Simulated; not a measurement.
# KCl (001) on TaC(001): work function and capacitance, part 2 of 5

Aim: how a film of KCl (001) changes the work function of TaC(001), and how thick it looks to a field.

Plane-wave DFT, PBEsol-D3(BJ), built-in PAW.

So far, work function, upper face (eV): step 2 (the bare metal) 3.69.

### Step 3. Film on the metal, relaxed, 18 atoms, units 1

System of this step: 1 unit of KCl (001) on TaC(001). The cell holds 18 atoms: 8 Ta, 8 C, 1 K and 1 Cl. Its edges and angles: a = 4.448 Å, b = 4.448 Å, c = 27.561 Å, α = 90.0°, β = 90.0°, γ = 90.0°. Regions: metal, 16 atoms (8 Ta and 8 C); film, 2 atoms (1 K and 1 Cl). Vacuum lies along c.

The structure is relaxed first, because levels and dipoles at a surface follow the positions of the outer atoms.

Input file input.yaml:

```yaml
crystal:
  lattice:
    - [4.44770165, 0.0, 0.0]
    - [0.0, 4.44770165, 0.0]
    - [0.0, 0.0, 27.560794733]
  atoms:
    - { symbol: Ta, position: [0.0, 0.5, 0.3265508156] }
    - { symbol: Ta, position: [0.5, 0.0, 0.3265508156] }
    - { symbol: C, position: [0.0, 0.0, 0.3265508156] }
    - { symbol: C, position: [0.5, 0.5, 0.3265508156] }
    - { symbol: Ta, position: [0.0, 0.0, 0.4076417856] }
    - { symbol: Ta, position: [0.5, 0.5, 0.4076417856] }
    - { symbol: C, position: [0.0, 0.5, 0.4076417856] }
    - { symbol: C, position: [0.5, 0.0, 0.4076417856] }
    - { symbol: Ta, position: [0.0, 0.5, 0.4887327556] }
    - { symbol: Ta, position: [0.5, 0.0, 0.4887327556] }
    - { symbol: C, position: [0.0, 0.0, 0.4887327556] }
    - { symbol: C, position: [0.5, 0.5, 0.4887327556] }
    - { symbol: Ta, position: [0.0, 0.0, 0.5698237255] }
    - { symbol: Ta, position: [0.5, 0.5, 0.5698237255] }
    - { symbol: C, position: [0.0, 0.5, 0.5698237255] }
    - { symbol: C, position: [0.5, 0.0, 0.5698237255] }
    - { symbol: K, position: [0.5, 0.5, 0.6734491844] }
    - { symbol: Cl, position: [0.0, 0.0, 0.6734491844] }
kpoints:
  mp_grid: { grid: [8, 8, 1] }
hamiltonian:
  xc: pbesol
  dispersion: d3bj
scf:
  occupations: { method: fermi_dirac, width: 0.1 }
  convergence: { dr2_threshold: 1.0e-09 }
efield:
  axis: 3
  dipole_correction: true
  ramp_position: 0.97
  ramp_width: 0.06
relax:
  f_tol: 0.01
  max_steps: 90
  constraints: [{ sites: [0, 1, 2, 3, 4, 5, 6, 7] }]
output:
  write_potential: true
  write_density: true
  volumetric_format: npy
```

Started as:

```
> dft run input.yaml --threads 4 --pin off --max-ram 12288MiB --backend cpu --events-out ev --progress --plain --runs-dir out
```

Numbers of over 12 decimals in the logs are rounded to 6 here.

Output:

```text
[...]
Crystal: 18 atoms, lattice volume = 545.209 Å³
Basis set: ecut = 420 eV, 10765 PW (Γ), exchange–correlation on 60×60×384 points (8 copies of the dense FFT grid, shifted against one another)
Bands: 94, of which v1, the nominal top of the filled ones, is band 76 counted from 1 (75 counted from 0)
Symmetry: 8 space group operations
[...]
k-points: 15 of 64
[...]
SCF iter   1: F=—  HF=-83017.058273 eV  |F-HF|=—  |Δ(HF+E_count)|=         —  Δρ=7.34e-3  dr2=5.27e-1  ethr=1.77e-3  p=0.181 e·Å  D=5.99e-2 V/Å  ΔV_dip=-1.65 eV  dr2_dipole=2.28e-3  V_vac-E_F(+/−)=2.18/3.84 eV  ⟨swp⟩=9.0  Hψ=6832  notcnv=0  defer=1
[...]
SCF iter  11: F=-83016.968704 eV  HF=-83016.968704 eV  |F-HF|=2.04e-10  |Δ(HF+E_count)|=  6.84e-10  Δρ=1.04e-7  dr2=8.74e-11  ethr=1.00e-12  p=0.169 e·Å  D=5.60e-2 V/Å  ΔV_dip=-1.54 eV  dr2_dipole=1.99e-12  V_vac-E_F(+/−)=1.95/3.49 eV  ⟨swp⟩=9.2  Hψ=8876  notcnv=0
SCF 1 converged in 11 iterations: F = -83016.968704 eV  dr2 = 8.74e-11
[...]
relax step   1: F+E_penalty+E_count = -83016.96870420 eV  Δ(F+E_penalty+E_count) = +0.000e0 eV  max|allowed force component| = 4.582e0 eV/Å  Δτ_max = 0.0000 Å  (11 SCF iters, accepted)
[...]
SCF iter  10: F=-83017.529561 eV  HF=-83017.529561 eV  |F-HF|=8.73e-11  |Δ(HF+E_count)|=   2.79e-9  Δρ=1.64e-7  dr2=3.63e-10  ethr=1.00e-12  p=0.162 e·Å  D=5.37e-2 V/Å  ΔV_dip=-1.48 eV  dr2_dipole=1.62e-13  V_vac-E_F(+/−)=1.96/3.44 eV  ⟨swp⟩=9.6  Hψ=9149  notcnv=0
SCF 2 converged in 10 iterations: F = -83017.529561 eV  dr2 = 3.63e-10
[...]
relax step   2: F+E_penalty+E_count = -83017.52956119 eV  Δ(F+E_penalty+E_count) = -5.609e-1 eV  max|allowed force component| = 5.977e-1 eV/Å  Δτ_max = 0.1948 Å  (10 SCF iters, accepted)
SCF iter   1: F=—  HF=-83017.626298 eV  |F-HF|=—  |Δ(HF+E_count)|=         —  Δρ=3.82e-3  dr2=2.22e-1  ethr=2.67e-3  p=0.162 e·Å  D=5.37e-2 V/Å  ΔV_dip=-1.48 eV  dr2_dipole=3.07e-2  V_vac-E_F(+/−)=1.96/3.44 eV  ⟨swp⟩=3.9  Hψ=2751  notcnv=0  defer=2
[...]
SCF iter  10: F=-83017.597719 eV  HF=-83017.597719 eV  |F-HF|=9.90e-10  |Δ(HF+E_count)|=  1.89e-10  Δρ=1.26e-7  dr2=1.16e-10  ethr=1.00e-12  p=0.196 e·Å  D=6.49e-2 V/Å  ΔV_dip=-1.79 eV  dr2_dipole=1.98e-12  V_vac-E_F(+/−)=1.64/3.43 eV  ⟨swp⟩=9.3  Hψ=9296  notcnv=0
SCF 3 converged in 10 iterations: F = -83017.597719 eV  dr2 = 1.16e-10
relax step   3: F+E_penalty+E_count = -83017.59771916 eV  Δ(F+E_penalty+E_count) = -6.816e-2 eV  max|allowed force component| = 3.244e-1 eV/Å  Δτ_max = 0.1216 Å  (10 SCF iters, accepted)
[...]
relax step   4: F+E_penalty+E_count = -83017.60508922 eV  Δ(F+E_penalty+E_count) = -7.370e-3 eV  max|allowed force component| = 1.187e-1 eV/Å  Δτ_max = 0.0188 Å  (9 SCF iters, accepted)
[...]
relax step   5: F+E_penalty+E_count = -83017.60627655 eV  Δ(F+E_penalty+E_count) = -1.187e-3 eV  max|allowed force component| = 2.497e-2 eV/Å  Δτ_max = 0.0097 Å  (8 SCF iters, accepted)
[...]
relax step   6: F+E_penalty+E_count = -83017.60638459 eV  Δ(F+E_penalty+E_count) = -1.080e-4 eV  max|allowed force component| = 1.722e-2 eV/Å  Δτ_max = 0.0100 Å  (7 SCF iters, accepted)
SCF iter   1: F=—  HF=-83017.606282 eV  |F-HF|=—  |Δ(HF+E_count)|=         —  Δρ=5.49e-5  dr2=1.26e-4  ethr=2.41e-7  p=0.193 e·Å  D=6.39e-2 V/Å  ΔV_dip=-1.76 eV  dr2_dipole=6.18e-5  V_vac-E_F(+/−)=1.67/3.43 eV  ⟨swp⟩=3.0  Hψ=2695  notcnv=0
[...]
SCF iter   6: F=-83017.606418 eV  HF=-83017.606418 eV  |F-HF|=9.46e-10  |Δ(HF+E_count)|=  2.47e-10  Δρ=1.48e-7  dr2=2.22e-10  ethr=1.00e-12  p=0.191 e·Å  D=6.35e-2 V/Å  ΔV_dip=-1.75 eV  dr2_dipole=6.53e-12  V_vac-E_F(+/−)=1.68/3.43 eV  ⟨swp⟩=9.9  Hψ=9402  notcnv=0
SCF 7 converged in 6 iterations: F = -83017.606418 eV  dr2 = 2.22e-10
relax step   7: F+E_penalty+E_count = -83017.60641762 eV  Δ(F+E_penalty+E_count) = -3.303e-5 eV  max|allowed force component| = 3.762e-3 eV/Å  Δτ_max = 0.0037 Å  (6 SCF iters, accepted)
NSCF: frozen V_eff on 15 k-points
[...]
SCF converged after 6 iterations
Free energy (F): -83017.606418 eV
[...]
Internal energy: -83017.333508 eV  (E = F + TS)
E sigma→0 (E₀):  -83017.469963 eV
Entropy (-TS):   -0.272910 eV (-15.162 meV/atom)
Fermi energy:    5.550184 eV
Dipole field:    D = 0.063523 V/Å  (p = 0.191396 e·Å, saw-weighted, corrected)
Work function:   Φ+ = 1.6799 eV   Φ− = 3.4307 eV
[...]
--- Forces (eV/Å), atoms counted from 1 ---
  atom   1  Ta    -0.00000000     0.00000000     2.82666841
  atom   2  Ta     0.00000000     0.00000000     2.82666841
  atom   3  C     -0.00000000     0.00000000    -1.32239756
  atom   4  C     -0.00000000     0.00000000    -1.16616456
  atom   5  Ta     0.00000000     0.00000000     0.26784826
  atom   6  Ta    -0.00000000     0.00000000     0.15085575
  atom   7  C     -0.00000000     0.00000000    -1.79229809
  atom   8  C      0.00000000     0.00000000    -1.79229809
  atom   9  Ta     0.00000000     0.00000000    -0.00035012
  atom  10  Ta     0.00000000     0.00000000    -0.00035012
  atom  11  C     -0.00000000     0.00000000     0.00137927
  atom  12  C     -0.00000000     0.00000000    -0.00179934
  atom  13  Ta    -0.00000000     0.00000000    -0.00127705
  atom  14  Ta     0.00000000     0.00000000     0.00376186
  atom  15  C     -0.00000000     0.00000000     0.00027265
  atom  16  C      0.00000000     0.00000000     0.00027265
  atom  17  K      0.00000000     0.00000000    -0.00103463
  atom  18  Cl    -0.00000000     0.00000000     0.00023165
  max |Σ_I F_I| component: 1.07e-5 eV/Å
--- Band table (eV; the first three rows and the last of 15) ---
  k-point 0: bands = [... 72 lower, 3.8720, 3.9518, 3.9518, 3.9931, 5.0045, 5.0045, 5.5025, 5.5025, ... 14 higher]
  k-point 1: bands = [... 72 lower, 3.8024, 3.9198, 4.0906, 4.2010, 4.2085, 5.3683, 5.4283, 5.5045, ... 14 higher]
  k-point 2: bands = [... 72 lower, 3.3590, 4.2607, 4.6838, 4.8640, 4.8705, 5.4663, 5.6950, 5.9072, ... 14 higher]
  k-point 14: bands = [... 72 lower, 5.9298, 6.4442, 6.4442, 7.0136, 7.0136, 7.0321, 7.0540, 7.3609, ... 14 higher]
--- Relaxed structure (7 steps of the walk, 7 accepted, 0 SCFs on fresh bases) ---
  F+E_penalty+E_count = -83017.60641762 eV   max|allowed force component| = 3.762e-3 eV/Å
  atoms:
    - { symbol: Ta, position: [0.0, 0.5, 0.3265508156] }
    - { symbol: Ta, position: [0.5, 0.0, 0.3265508156] }
    - { symbol: C, position: [0.0, 0.0, 0.3265508156] }
    - { symbol: C, position: [0.5, 0.5, 0.3265508156] }
    - { symbol: Ta, position: [0.0, 0.0, 0.4076417856] }
    - { symbol: Ta, position: [0.5, 0.5, 0.4076417856] }
    - { symbol: C, position: [0.0, 0.5, 0.4076417856] }
    - { symbol: C, position: [0.5, 0.0, 0.4076417856] }
    - { symbol: Ta, position: [0, 0.5, 0.486531] }
    - { symbol: Ta, position: [0.5, 0.0, 0.486531] }
    - { symbol: C, position: [0, 0.0, 0.488327] }
    - { symbol: C, position: [0.5, 0.5, 0.487302] }
    - { symbol: Ta, position: [0, 0.0, 0.565505] }
    - { symbol: Ta, position: [0.5, 0.5, 0.561255] }
    - { symbol: C, position: [0, 0.5, 0.569346] }
    - { symbol: C, position: [0.5, 0.0, 0.569346] }
    - { symbol: K, position: [0.5, 0.5, 0.675608] }
    - { symbol: Cl, position: [0, 0.0, 0.669152] }
```

The job ended after 2.5 min (4 threads of Arm Neoverse V1, shared host; peak memory 1.6 GiB).

The steps of the relaxation:

```csv
step,energy less that of the first step (eV),largest force component (eV/Å)
1,0.0000,4.5817
2,-0.5609,0.5977
3,-0.6290,0.3244
4,-0.6364,0.1187
5,-0.6376,0.0250
6,-0.6377,0.0172
7,-0.6377,0.0038
```

Forces are held to the 8 operations that the run works with; a distortion that breaks them can't arise in this run.

The atoms that moved most (Å):

```csv
atom,dx,dy,dz,length
Ta14,0.000,0.000,-0.236,0.236
Ta13,0.000,0.000,-0.119,0.119
Cl18,0.000,0.000,-0.118,0.118
Ta10,0.000,0.000,-0.061,0.061
Ta9,0.000,0.000,-0.061,0.061
K17,0.000,0.000,0.060,0.060
C12,0.000,0.000,-0.039,0.039
C15,0.000,0.000,-0.013,0.013
```

This step gave:

* energy at zero smearing: -83017.4700 eV
* work function, upper face: 1.680 eV
* work function, lower face: 3.431 eV
* dipole along the normal: 0.1914 e·Å
* step between the vacuum levels: -1.751 eV

Running mean over 2.235 and then 3.145 Å of the planar mean; the ramp of the sawtooth is left out. Electron's electrostatic potential energy less the Fermi level against z:

```csv
z (Å),electron's electrostatic potential energy less the Fermi level (eV)
3.5,3.43
4.0,3.43
4.5,3.41
5.0,3.38
5.5,3.25
6.0,2.81
6.5,1.62
7.0,-0.368
7.5,-2.74
8.0,-5.18
8.5,-7.58
9.0,-9.77
9.5,-11.4
10.0,-12.1
10.5,-12.4
11.0,-12.5
11.5,-12.6
12.0,-12.7
12.5,-12.8
13.0,-12.9
13.5,-12.9
14.0,-12.8
14.5,-12.5
15.0,-11.8
15.5,-10.5
16.0,-8.71
16.5,-7.11
17.0,-5.77
17.5,-4.57
18.0,-3.52
18.5,-2.77
19.0,-2.26
19.5,-1.61
20.0,-0.756
20.5,0.167
21.0,0.974
21.5,1.46
22.0,1.62
22.5,1.66
23.0,1.67
23.5,1.68
24.0,1.68
```

The relaxation took 7 steps and lowered the energy by 0.64 eV; the largest force on the free atoms ends at 0.0038 eV/Å.

The work function is now 1.68 eV, -2.01 eV from the bare metal.

### Step 4. Atoms held, 18 atoms, units 1, field 0.1 V/Å

A sawtooth potential applies the field, turning back in the middle of the vacuum. With the dipole correction the typed value is the field outside the slab. The induced dipole is small, so the SCF threshold is tight.

Input file input.yaml:

```yaml
crystal:
  lattice:
    - [4.44770165, 0.0, 0.0]
    - [0.0, 4.44770165, 0.0]
    - [0.0, 0.0, 27.560794733]
  atoms:
    - { symbol: Ta, position: [0.0, 0.5, 0.3265508156] }
    - { symbol: Ta, position: [0.5, 0.0, 0.3265508156] }
    - { symbol: C, position: [0.0, 0.0, 0.3265508156] }
    - { symbol: C, position: [0.5, 0.5, 0.3265508156] }
    - { symbol: Ta, position: [0.0, 0.0, 0.4076417856] }
    - { symbol: Ta, position: [0.5, 0.5, 0.4076417856] }
    - { symbol: C, position: [0.0, 0.5, 0.4076417856] }
    - { symbol: C, position: [0.5, 0.0, 0.4076417856] }
    - { symbol: Ta, position: [0.0, 0.5, 0.4865306155] }
    - { symbol: Ta, position: [0.5, 0.0, 0.4865306155] }
    - { symbol: C, position: [0.0, 0.0, 0.4883270364] }
    - { symbol: C, position: [0.5, 0.5, 0.4873021521] }
    - { symbol: Ta, position: [0.0, 0.0, 0.5655046272] }
    - { symbol: Ta, position: [0.5, 0.5, 0.5612550631] }
    - { symbol: C, position: [0.0, 0.5, 0.5693457122] }
    - { symbol: C, position: [0.5, 0.0, 0.5693457122] }
    - { symbol: K, position: [0.5, 0.5, 0.6756084759] }
    - { symbol: Cl, position: [0.0, 0.0, 0.6691518006] }
kpoints:
  mp_grid: { grid: [8, 8, 1] }
hamiltonian:
  xc: pbesol
  dispersion: d3bj
scf:
  occupations: { method: fermi_dirac, width: 0.1 }
  convergence: { dr2_threshold: 1.0e-10 }
efield:
  axis: 3
  dipole_correction: true
  ramp_position: 0.97
  ramp_width: 0.06
  amplitude: 0.1
output:
  write_potential: true
  write_density: true
  volumetric_format: npy
```

Output:

```text
[...]
Crystal: 18 atoms, lattice volume = 545.209 Å³
Basis set: ecut = 420 eV, 10765 PW (Γ)
Bands: 94, of which v1, the nominal top of the filled ones, is band 76 counted from 1 (75 counted from 0)
Symmetry: 8 space group operations
[...]
k-points: 15 of 64
[...]
SCF iter   1: F=—  HF=-83035.455493 eV  |F-HF|=—  |Δ(HF+E_count)|=         —  Δρ=8.78e-2  dr2=8.00e1  ethr=3.10e-3  p=0.140 e·Å  D=4.66e-2 V/Å  ΔV_dip=-1.28 eV  dr2_dipole=1.24e0  V_vac-E_F(+/−)=8.05/6.81 eV  ⟨swp⟩=8.5  Hψ=7123  notcnv=0  defer=16
[...]
SCF iter  16: F=-83017.632227 eV  HF=-83017.632227 eV  |F-HF|=5.82e-11  |Δ(HF+E_count)|=  1.46e-11  Δρ=4.05e-8  dr2=2.15e-11  ethr=1.00e-12  p=0.327 e·Å  D=1.09e-1 V/Å  ΔV_dip=-2.99 eV  dr2_dipole=6.22e-13  V_vac-E_F(+/−)=2.35/2.82 eV  ⟨swp⟩=18.1  Hψ=6207  notcnv=0
SCF 1 converged in 16 iterations: F = -83017.632227 eV  dr2 = 2.15e-11
[...]
SCF converged after 16 iterations
Free energy (F): -83017.632227 eV
[...]
Internal energy: -83017.359114 eV  (E = F + TS)
E sigma→0 (E₀):  -83017.495671 eV
Entropy (-TS):   -0.273113 eV (-15.173 meV/atom)
Fermi energy:    5.512057 eV
Dipole field:    D = 0.108625 V/Å  (p = 0.327288 e·Å, saw-weighted, corrected)
Work function:   not extracted (applied field tilts the vacuum); planar V_es + V_field profile in the machine report
[...]
--- Band table (eV; the first three rows and the last of 15) ---
  k-point 0: bands = [... 72 lower, 3.8366, 3.9142, 3.9142, 3.9554, 4.9671, 4.9671, 5.4651, 5.4651, ... 14 higher]
  k-point 1: bands = [... 72 lower, 3.7647, 3.8821, 4.0528, 4.1637, 4.1718, 5.3309, 5.3905, 5.4675, ... 14 higher]
  k-point 2: bands = [... 72 lower, 3.3218, 4.2237, 4.6459, 4.8265, 4.8333, 5.4291, 5.6452, 5.8802, ... 14 higher]
  k-point 14: bands = [... 72 lower, 5.9001, 6.3944, 6.3944, 6.9763, 6.9763, 6.9955, 7.0174, 7.3316, ... 14 higher]
```

Wall time 59 s (4 threads); peak memory 1.8 GiB.

Numbers from this step:

```yaml
energy_at_zero_smearing: -83017.4957 eV
dipole_along_the_normal: 0.3273 e·Å
```

The dipole is 0.327 e·Å.

### Step 5. Atoms held, 18 atoms, units 1, field -0.1 V/Å

Changes to input.yaml since step 4:

```diff
@@ -37,3 +37,3 @@
   ramp_width: 0.06
-  amplitude: 0.1
+  amplitude: -0.1
 output:
```

Output:

```text
[...]
Crystal: 18 atoms, lattice volume = 545.209 Å³
Basis set: ecut = 420 eV, 10765 PW (Γ)
Bands: 94, of which v1, the nominal top of the filled ones, is band 76 counted from 1 (75 counted from 0)
Symmetry: 8 space group operations
[...]
k-points: 15 of 64
[...]
SCF iter   1: F=—  HF=-83035.490473 eV  |F-HF|=—  |Δ(HF+E_count)|=         —  Δρ=8.78e-2  dr2=8.00e1  ethr=3.10e-3  p=-0.140 e·Å  D=-4.66e-2 V/Å  ΔV_dip=1.28 eV  dr2_dipole=1.05e0  V_vac-E_F(+/−)=6.80/8.06 eV  ⟨swp⟩=8.6  Hψ=7129  notcnv=0  defer=16
[...]
SCF iter  21: F=-83017.594065 eV  HF=-83017.594065 eV  |F-HF|=1.46e-10  |Δ(HF+E_count)|=  5.38e-10  Δρ=6.10e-8  dr2=8.20e-11  ethr=1.00e-12  p=0.052 e·Å  D=1.72e-2 V/Å  ΔV_dip=-0.48 eV  dr2_dipole=8.54e-12  V_vac-E_F(+/−)=0.98/4.00 eV  ⟨swp⟩=18.9  Hψ=7996  notcnv=0
SCF 1 converged in 21 iterations: F = -83017.594065 eV  dr2 = 8.20e-11
[...]
SCF converged after 21 iterations
Free energy (F): -83017.594065 eV
[...]
Internal energy: -83017.321158 eV  (E = F + TS)
E sigma→0 (E₀):  -83017.457612 eV
Entropy (-TS):   -0.272908 eV (-15.162 meV/atom)
Fermi energy:    5.575724 eV
Dipole field:    D = 0.017237 V/Å  (p = 0.051935 e·Å, saw-weighted, corrected)
Work function:   not extracted (applied field tilts the vacuum); planar V_es + V_field profile in the machine report
[...]
--- Band table (eV; the first three rows and the last of 15) ---
  k-point 0: bands = [... 72 lower, 3.8956, 3.9769, 3.9769, 4.0183, 5.0297, 5.0297, 5.5275, 5.5275, ... 14 higher]
  k-point 1: bands = [... 72 lower, 3.8276, 3.9452, 4.1159, 4.2259, 4.2332, 5.3927, 5.4536, 5.5293, ... 14 higher]
  k-point 2: bands = [... 72 lower, 3.3840, 4.2853, 4.7091, 4.8890, 4.8956, 5.4912, 5.7316, 5.9199, ... 14 higher]
  k-point 14: bands = [... 72 lower, 5.9488, 6.4822, 6.4822, 7.0386, 7.0386, 7.0563, 7.0780, 7.3789, ... 14 higher]
```

Run time: 72 s. Hardware: 4 threads; peak memory 1.8 GiB; 4.7 min of CPU time.

Numbers from this step:

```
energy at zero smearing : -83017.4576 eV
dipole along the normal : 0.05194 e·Å
```

The dipole is 0.0519 e·Å.

(Continued in part 3 of 5.)

[Logs are printed without paths, hosts, clocks, repeated set-up lines and the standing remarks that a program may print on its own settings, such as how far it seeks lower states.]

[Hosts, paths, dates, database ids (printed as entryN), source tags and the programs' standing remarks are cut or masked in the printed files.]

[Maps of the electrostatic potential energy from the program leave out the sawtooth potential of an applied field or a dipole correction, so their vacuum need not be flat; planar profiles and work functions include it.]
